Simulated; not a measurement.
**(5,5) carbon nanotube bundle (80 atoms): cost and accuracy of settings**

One fixed geometry of (5,5) carbon nanotube bundle (80 atoms) is solved on a ladder of settings. A setting counts as converged where the r.m.s. difference of forces stays under 1 % of the r.m.s. force.

Program: an electronic-structure code. Level of theory: Kohn-Sham DFT, PBE+D3(BJ), PAW (set soft_2), plane waves. Results are calculated unless marked as measured.

Report form: the programs' logs are mostly left out.

## Step 1: Set-up

The cell holds 80 atoms: 80 C. Its edges and angles: a = 10.081 Å, b = 10.081 Å, c = 9.840 Å, α = 90.0°, β = 90.0°, γ = 120.0°. It derives from C (graphene). Graphene sheet (a = 2.46 Å) rolled into a (5,5) tube of diameter 6.78 Å, 4 periods, hexagonal bundle with 3.3 Å between walls; not relaxed, displaced by a Gaussian of 0.02 Å.

## Step 2: Plane-wave single point

This run is the reference for what follows, at a cutoff of 420 eV.

Input file input.yaml:

```yaml
crystal:
  lattice:
    - [10.08135, 0.0, 0.0]
    - [-5.04067, 8.7307, 0.0]
    - [0.0, 0.0, 9.84]
  atoms:
    - { symbol: C, position: [0.36789, 0.07802, 0.12667] }
    - { symbol: C, position: [0.38776, 0.15903, 0.99959] }
    - { symbol: C, position: [0.36617, 0.28726, 0.00204] }
    - { symbol: C, position: [0.33734, 0.33451, 0.12321] }
    - { symbol: C, position: [0.22941, 0.38713, 0.12669] }
    - { symbol: C, position: [0.15581, 0.38507, 0.25028] }
    - { symbol: C, position: [0.99679, 0.33403, 0.00067] }
    - { symbol: C, position: [0.91652, 0.28506, 0.12502] }
[... 68 atom lines left out ...]
    - { symbol: C, position: [0.99832, 0.66406, 0.87622] }
    - { symbol: C, position: [0.07828, 0.71178, 0.9979] }
    - { symbol: C, position: [0.22454, 0.83944, 0.00046] }
    - { symbol: C, position: [0.28957, 0.92121, 0.87403] }
kpoints:
  mp_grid: { grid: [2, 2, 2] }
hamiltonian:
  xc: pbe
  dispersion: d3bj
scf:
  occupations: { method: fermi_dirac, width: 0.025 }
output:
  forces: true
  stress: true
  populations: true
  dos:
    method: { smearing: { sigma: 0.1 } }
    de: 0.1
    projected: { site_lists: { C: [C] } }
  eigenvalues: true
  write_density: true
  write_potential: true
  volumetric_format: npy
```

On the command line:

```sh
> dft run input.yaml --threads 4 --pin off --max-ram 8192MiB --backend cpu --events-out ev --progress --plain --runs-dir out
```

Run time: 64 s. Hardware: 4 threads of Arm Neoverse V2, shared host; peak memory 4.5 GiB; 4.2 min of CPU time.

The program notes that the exchange-correlation potential is rough where the density is thin.

The run gave:

```
free energy                : -20069.1091 eV
free energy per atom       : -250.8639 eV/atom
SCF cycles                 : 9
pressure                   : 5.869 GPa
r.m.s. force component     : 1.184 eV/Å
longest force              : 4.63 eV/Å
Fermi energy               : 5.109 eV
spilling of the projection : 0.00984
```

The r.m.s. force component of 1.2 eV/Å and the pressure of 5.9 GPa set the scale for the differences below.

## Step 3: Cutoff 600 eV

The basis is enlarged, to see how much basis error the reference still holds. It goes from 420 to 600 eV.

Edit input.yaml of step 2 so:

```diff
@@ -17,3 +17,3 @@
   stress: true
-  populations: true
+  populations: intrinsic
   dos:
@@ -23,4 +23,3 @@
   eigenvalues: true
-  write_density: true
-  write_potential: true
-  volumetric_format: npy
+basis:
+  ecutwfc: "600 eV"
```

The job ended after 1.7 min (4 threads; peak memory 6.9 GiB).

Forces differ from the reference by 0.71 meV/Å r.m.s., 0.060 % of their size, well within a tolerance of 1 %; the energy by -3.2 meV/atom. It took 1.7 min and 9 cycles; the reference's time can't be set against it, since the two runs asked for unlike analyses.

## Step 4: Functional PBEsol+D3(BJ)

PBEsol restores the gradient expansion of exchange for slowly varying densities and usually gives shorter bonds in solids than PBE. Besides, the parameters of the dispersion term change with the functional.

This step: Kohn-Sham DFT, PBEsol+D3(BJ), PAW (set soft_2), plane waves.

Edit input.yaml of step 3 so:

```diff
@@ -10,3 +10,3 @@
 hamiltonian:
-  xc: pbe
+  xc: pbesol
   dispersion: d3bj
@@ -17,3 +17,3 @@
   stress: true
-  populations: intrinsic
+  populations: true
   dos:
@@ -23,3 +23 @@
   eigenvalues: true
-basis:
-  ecutwfc: "600 eV"
```

Run time: 60 s. Hardware: 4 threads; peak memory 4.5 GiB.

Forces differ from the reference by 33 meV/Å r.m.s., 2.8 % of their size; the pressure by -2.3 GPa.

## Step 5: Support functions high

With localised support functions most steps grow linearly with size, though the diagonalisation grows faster unless the density matrix is cut; this run measures error and cost at this size. The level high gives here a grid of 60×60×60 points and a radius of 4.13 Å.

This step: Kohn-Sham DFT, PBE+D3(BJ), PAW (set soft_2), localised support functions (high).

input.yaml, the sections that differ from step 4:

```yaml
hamiltonian:
  xc: pbe
  dispersion: d3bj
scf:
  occupations: { method: fermi_dirac, width: 0.025 }
  eigensolver: { kind: { support_functions: { accuracy: high } } }
  max_iter: 150
output:
  forces: true
  stress: true
  eigenvalues: true
# crystal, kpoints: as in step 4
```

Elapsed: 5.8 min, on 4 threads; peak memory 3.8 GiB.

The program notes that the band table was not solved further than the SCF left it and it switched symmetry off.

Keys that differ from the reference: support_functions.accuracy = "high" and scf.max_iter = 150.

Forces differ from the reference by 0.69 meV/Å r.m.s., 0.059 % of their size, well within a tolerance of 1 %; the energy by -3.7 meV/atom. It took 5.8 min and 16 cycles; the reference's time can't be set against it, since the two runs asked for unlike analyses.

## Step 6: Support functions medium

The cell is solved in localised support functions. The level medium gives here a grid of 48×48×48 points and a radius of 3.45 Å.

This step: Kohn-Sham DFT, PBE+D3(BJ), PAW (set soft_2), localised support functions (medium).

input.yaml, the sections that differ from step 5:

```yaml
scf:
  occupations: { method: fermi_dirac, width: 0.025 }
  eigensolver: { kind: { support_functions: { accuracy: medium } } }
  max_iter: 150
# crystal, kpoints, hamiltonian, output: as in step 5
```

The job ended after 2.5 min (4 threads; peak memory 1.9 GiB; 9.2 min of CPU time).

Keys that differ from the reference: support_functions.accuracy = "medium" and scf.max_iter = 150.

Forces differ from the reference by 0.99 meV/Å r.m.s., 0.084 % of their size, well within a tolerance of 1 %; the energy by -3.7 meV/atom. It took 2.5 min and 12 cycles; the reference's time can't be set against it, since the two runs asked for unlike analyses.

## Step 7: Dispersion off

The dispersion term is taken out, to show its share in the forces. Such a term doesn't depend on the density, so the levels stay.

This step: Kohn-Sham DFT, PBE, PAW (set soft_2), plane waves.

input.yaml, the sections that differ from step 6:

```yaml
hamiltonian:
  xc: pbe
scf:
  occupations: { method: fermi_dirac, width: 0.025 }
output:
  forces: true
  stress: true
  populations: intrinsic
  dos:
    method: { smearing: { sigma: 0.1 } }
    de: 0.1
    projected: { site_lists: { C: [C] } }
  eigenvalues: true
# crystal, kpoints: as in step 6
```

The job ended after 63 s (4 threads; peak memory 4.5 GiB; 4.1 min of CPU time).

Forces differ from the reference by 31 meV/Å r.m.s., 2.6 % of their size; the pressure by +0.37 GPa.

## Step 8: K-mesh 3×3×3

A denser mesh tests the sampling of the Brillouin zone.

This step: Kohn-Sham DFT, PBE+D3(BJ), PAW (set soft_2), plane waves.

Edit input.yaml of step 7 so:

```diff
@@ -8,5 +8,6 @@
 kpoints:
-  mp_grid: { grid: [2, 2, 2] }
+  mp_grid: { grid: [3, 3, 3] }
 hamiltonian:
   xc: pbe
+  dispersion: d3bj
 scf:
```

It took 3.4 min on 4 threads; peak memory 5 GiB.

Forces differ from the reference by 54 meV/Å r.m.s., 4.5 % of their size, over a tolerance of 1 %; the energy by +2.5 meV/atom and the pressure by +0.028 GPa. It took 3.4 min and 9 cycles; the reference's time can't be set against it, since the two runs asked for unlike analyses. This is the tighter run, so the reference isn't converged in this setting (nor is this run shown to be).

## Step 9: Cost against change

Each row is set against the plane-wave reference (Kohn-Sham DFT, PBE+D3(BJ), PAW (set soft_2), plane waves; r.m.s. force component 1.18 eV/Å). Energies are set beside the reference only for runs with its functional, potentials and electron count. The program adds a Pulay correction for the finite basis to its stress, so pressure follows the cutoff otherwise than in a code without one. Times are for 4 threads of Arm Neoverse V2, shared host. The reference's time includes the DOS and grids, which some other runs skip.

| run | Δ force, r.m.s. (meV/Å) | share of r.m.s. force (%) | Δ energy (meV/atom) | Δ pressure (GPa) | cycles | time | host memory (GiB) |
| --- | --- | --- | --- | --- | --- | --- | --- |
| reference | - | - | - | - | 9 | 64 s | 4.5 |
| cutoff 600 eV | 0.707 | 0.0597 | -3.18 | -0.002 | 9 | 1.7 min | 6.9 |
| functional PBEsol+D3(BJ) | 33.4 | 2.82 | - | -2.28 | 9 | 60 s | 4.5 |
| support functions high | 0.693 | 0.0585 | -3.71 | -0.0168 | 16 | 5.8 min | 3.8 |
| support functions medium | 0.989 | 0.0836 | -3.72 | -0.0164 | 12 | 2.5 min | 1.9 |
| dispersion off | 31.2 | 2.63 | - | 0.369 | 9 | 63 s | 4.5 |
| k-mesh 3×3×3 | 53.7 | 4.53 | 2.49 | 0.028 | 9 | 3.4 min | 5.0 |

## Step 10: What the reference run shows

The comparisons rest on this run, so its electronic structure is set out here.

Length of the force by element:

| element | coordination | atoms | mean length of the force (eV/Å) | spread | least | most |
| --- | --- | --- | --- | --- | --- | --- |
| C | all | 80 | 1.84 | 0.901 | 0.306 | 4.63 |

The mean of these charges, 0.039 e, is only the charge that the projection spills.

Löwdin charges by element (they lack the spilled electrons, 0.039 e an atom on average):

| element | coordination | atoms | mean charge (e) | spread | least | most |
| --- | --- | --- | --- | --- | --- | --- |
| C | all | 80 | 0.0394 | 0.003 | 0.0303 | 0.0468 |

States in the cell by windows of 1 eV, zero at the Fermi level; the larger projections on atomic orbitals stand beside the total:

| from (eV) | to (eV) | total | C p | C s |
| --- | --- | --- | --- | --- |
| -14 | -13 | 14.1 | 8.4 | 5.5 |
| -13 | -12 | 12.2 | 8.1 | 3.9 |
| -12 | -11 | 16.5 | 11.3 | 5.1 |
| -11 | -10 | 8.1 | 6.5 | 1.5 |
| -10 | -9 | 19.7 | 16.2 | 3.3 |
| -9 | -8 | 14.0 | 11.5 | 2.2 |
| -8 | -7 | 34.9 | 32.1 | 2.3 |
| -7 | -6 | 32.5 | 31.2 | 1.1 |
| -6 | -5 | 20.8 | 19.9 | 0.7 |
| -5 | -4 | 26.0 | 25.3 | 0.6 |
| -4 | -3 | 19.0 | 18.8 | 0.2 |
| -3 | -2 | 17.2 | 17.0 | 0.1 |
| -2 | -1 | 8.9 | 8.9 | 0.0 |
| -1 | 0 | 3.3 | 3.3 | 0.0 |
| 0 | 1 | 4.7 | 4.6 | 0.0 |
| 1 | 2 | 14.9 | 14.1 | 0.3 |
| 2 | 3 | 16.6 | 15.4 | 0.4 |
| 3 | 4 | 10.5 | 7.4 | 0.3 |
| 4 | 5 | 16.3 | 10.8 | 0.9 |

Between -21 and -14 eV lie 73 more states.

The levels nearest the highest filled one (over half full), pooled over k-points and spins:

| level less the highest filled one (eV) | occupation |
| --- | --- |
| -0.163 | 2 |
| -0.139 | 2 |
| -0.0422 | 2 |
| -0.0314 | 2 |
| -0.003 | 2 |
| 0 | 2 |
| 1.07 | 0 |
| 1.17 | 0 |
| 1.17 | 0 |
| 1.21 | 0 |
| 1.23 | 0 |
| 1.23 | 0 |

Electrostatic potential energy in the cb plane at fractional x = 0.366, with atoms of C within 0.2 Å of it. With pseudopotentials it is smooth inside the atoms' cores, unlike the true potential.

Values in eV, 13 rows by 16 columns, each cell a mean:
```
  6  -1  -4   5   6  -1  -4   5   6  -1  -3   5   6  -2  -5   5
  8   7   6   8   8   6   5   7   8   6   6   8   8   6   6   8
  9   9   9   9   9   9   9   9   9   9   9   9   9   9   9   9
  9   9   9   9   9   9   9   9   9   9   9   9   9   9   9   9
  9   9   9   9   9   9   9   9   9   9   9   9   9   9   9   9
  9   9   9   9   9   9   9   9   9   9   9   9   9   9   9   9
  8   8   8   8   8   8   7   8   8   8   8   8   8   8   8   8
  5  -5  -9   4   5  -5 -11   4   5  -8 -12   4   5  -5  -9   4
-28 -31 -40 -19 -28 -30 -41 -21 -25 -32 -40 -23 -28 -29 -39 -19
-43  -6  -2 -26 -42  -6  -2 -31 -42  -4  -1 -28 -38  -4  -1 -27
-35  -2   1 -24 -33  -2   0 -25 -35  -1   1 -21 -34  -2   1 -23
-28 -29 -41 -26 -30 -35 -42 -21 -26 -29 -43 -24 -31 -29 -44 -24
  3 -17 -28   0   3 -16 -22   2   4 -15 -26   0   3 -15 -27  -1
```
Columns run along c (9.8 Å; values clipped at the 3rd and 97th percentile), rows up along b (10.1 Å). Atoms in or near the plane, at fractional coordinates: C at (0.13, 0.08), C at (0.00, 0.16), C at (0.00, 0.29), C at (0.37, 0.08), C at (0.25, 0.16), C at (0.25, 0.29), C at (0.63, 0.08), C at (0.50, 0.16), C at (0.50, 0.29), C at (0.88, 0.08), C at (0.75, 0.15), C at (0.75, 0.29).

Valence density in the cb plane at fractional x = 0.366, with atoms of C within 0.2 Å of it. It is the smooth field of the valence electrons, not physical close to the nuclei.

Ten even steps from '0' (0.0 e/Å³) to '9' (2.0 e/Å³), each cell a mean:
```
0134410013431001244100134420
0112210012321001222100122210
0001100001110000011000011100
0000000000000000000000000000
0000000000000000000000000000
0000000000000000000000000000
0000000000000000000000000000
0000000000000000000000000000
0000000000000000000000000000
0000000000000000000000000000
0000000000000000000000000000
0000000000000000000000000000
0001000000110000010000001000
0012210001221001232100012210
1246532124653212565321246532
5788876578887657888766788876
9986689998668999766899976689
9742247973225896322488632248
9521136852113795201368510137
8631247863224896312478632247
8865689997668888656898875689
5689987679997656889876789996
2369852236874213688522369852
0147621014652001476210147631
```
Columns run along c (9.8 Å), rows up along b (10.1 Å). Atoms in or near the plane, at fractional coordinates: C at (0.13, 0.08), C at (0.00, 0.16), C at (0.00, 0.29), C at (0.37, 0.08), C at (0.25, 0.16), C at (0.25, 0.29), C at (0.63, 0.08), C at (0.50, 0.16), C at (0.50, 0.29), C at (0.88, 0.08), C at (0.75, 0.15), C at (0.75, 0.29).

Löwdin charges run from +0.03 to +0.05 e, about a mean that is the spilled charge alone.

## Step 11: Structure statistics

Bonds and neighbours are counted at the geometry of the runs.

Density 1.84 g/cm³, 10.83 Å³ an atom.

Pair distribution function in bins of 0.2 Å:

| r (Å) | total |
| --- | --- |
| 1.30 | 2.06 |
| 1.50 | 4.39 |
| 1.70 | 0.00 |
| 1.90 | 0.00 |
| 2.10 | 0.00 |
| 2.30 | 0.48 |
| 2.50 | 3.87 |
| 2.70 | 0.64 |
| 2.90 | 1.00 |
| 3.10 | 0.00 |
| 3.30 | 0.00 |
| 3.50 | 0.55 |
| 3.70 | 1.94 |
| 3.90 | 0.69 |
| 4.10 | 0.56 |
| 4.30 | 1.35 |
| 4.50 | 0.58 |
| 4.70 | 1.33 |
| 4.90 | 1.22 |
| 5.10 | 1.39 |
| 5.30 | 0.42 |
| 5.50 | 0.58 |
| 5.70 | 1.36 |
| 5.90 | 0.76 |
| 6.10 | 1.09 |
| 6.30 | 1.53 |
| 6.50 | 1.12 |
| 6.70 | 1.22 |

Bonds by pair of elements; cutoffs follow the first minimum of g(r), held within bounds set by covalent radii, and pairs that aren't listed don't count as bonded:

| pair A-B | cutoff (Å) | bonds | mean length (Å) | spread (Å) | shortest (Å) | B about A | A about B |
| --- | --- | --- | --- | --- | --- | --- | --- |
| C-C | 1.85 | 120 | 1.42 | 0.028 | 1.35 | 3 | 3 |

How many atoms have how many bonded neighbours:

| element | mean | 3 |
| --- | --- | --- |
| C | 3 | 80 |

Bond angles, per cent of each kind in bins of 5°:

| angle (°) | C-C-C |
| --- | --- |
| 110–115 | 2.5 |
| 115–120 | 67.5 |
| 120–125 | 30.0 |

Bond angles (no mean is given where the spread exceeds 20°):

| angle | count | mean (°) | spread (°) |
| --- | --- | --- | --- |
| C-C-C | 240 | 119 | 2 |

Rings of the network by King's shortest-path rule, up to 12 atoms, one path for each pair of neighbours; H, halogens, alkali and alkaline-earth atoms are left out, and the last column divides by all other atoms, bonded or not:

| ring size (atoms) | rings | per network atom |
| --- | --- | --- |
| 6 | 40 | 0.5 |

The first peak of g(r) lies near 1.42 Å. Counting bonds as in the table, all C atoms have 3 bonded neighbours. The C-C-C angle averages 119° with a spread of 2°. All rings counted have 6 atoms.

A closer look about C49, which bears the longest force: 10 atoms, nearest first, numbered in the order of the input, with positions taken from that point.

| atom | x | y | z | distance (Å) | bonds | Löwdin charge (e) | Fx | Fy | Fz (eV/Å) |
| --- | --- | --- | --- | --- | --- | --- | --- | --- | --- |
| C49 | 0.00 | 0.00 | 0.00 | 0.00 | 3 | 0.04 | 1.15 | 2.48 | -3.73 |
| C50 | -0.18 | -0.66 | 1.17 | 1.35 | 3 | 0.04 | -0.54 | -0.62 | 2.53 |
| C30 | -0.19 | -0.66 | -1.28 | 1.45 | 3 | 0.04 | -0.24 | -0.13 | 0.98 |
| C48 | 0.86 | 1.18 | -0.04 | 1.46 | 3 | 0.04 | -0.53 | -0.66 | 0.90 |
| C71 | -0.16 | -2.05 | 1.17 | 2.36 | 3 | 0.04 | -0.04 | -2.16 | 0.55 |
| C69 | 0.04 | -0.01 | 2.43 | 2.43 | 3 | 0.04 | 0.49 | 1.80 | -1.04 |
| C51 | -0.16 | -2.07 | -1.29 | 2.45 | 3 | 0.04 | -0.25 | -0.09 | 0.76 |
| C67 | 1.45 | 1.58 | 1.21 | 2.46 | 3 | 0.04 | -0.65 | 0.03 | -2.16 |
| C29 | 0.04 | -0.02 | -2.50 | 2.50 | 3 | 0.04 | 0.63 | 2.53 | 1.01 |
| C47 | 1.46 | 1.59 | -1.27 | 2.50 | 3 | 0.03 | -1.40 | -0.48 | 0.49 |

The column of bonds counts only the pairs C-C within 1.85 Å; other neighbours, such as metal atoms beside each other in a compound, aren't counted, and periodic images can show an atom twice.

## Step 12: What came out

```
free energy per atom        : -250.8639 eV/atom
density                     : 1.842 g/cm³
pressure                    : 5.869 GPa
r.m.s. force component      : 1.184 eV/Å
wall time of the 7 DFT runs : 17 min
```

Tightening the reference moves its forces by 0.060 % with a cutoff of 600 eV and 4.5 % with the k-mesh 3×3×3, so it isn't converged in k-sampling. Of the other numerical variants, support functions high (0.059 %) and support functions medium (0.084 %) stay within 1 % of the reference. Among the changes of functional, dispersion, potentials or spin set against this reference, functional PBEsol+D3(BJ) moves the forces most, by 33 meV/Å r.m.s. (2.8 %). At 80 atoms the fastest of the runs at a preset level, support functions medium, takes roughly 2.3 times the time of plane waves (whose run also made extra analyses, so the like-for-like ratio is larger), in 12 SCF cycles against 9. Differences between support functions and plane waves include what basis error the plane-wave run still has.

No gap is quoted: a carbon tube of such indices can be metallic, and the k-points needn't hold the crossing of its bands. Counting bonds as in the table, all C atoms have 3 bonded neighbours.

What to keep in mind: The geometry was built by rule, was displaced at random and isn't relaxed at this level: its force components are 1.2 eV/Å r.m.s. The pressure of 5.9 GPa belongs to a cell and atoms that aren't relaxed at this level.

[Logs are printed without paths, hosts, clocks, repeated set-up lines and the standing remarks that a program may print on its own settings, such as how far it seeks lower states.]

[Hosts, paths, dates, database ids (printed as entryN), source tags and the programs' standing remarks are cut or masked in the printed files.]
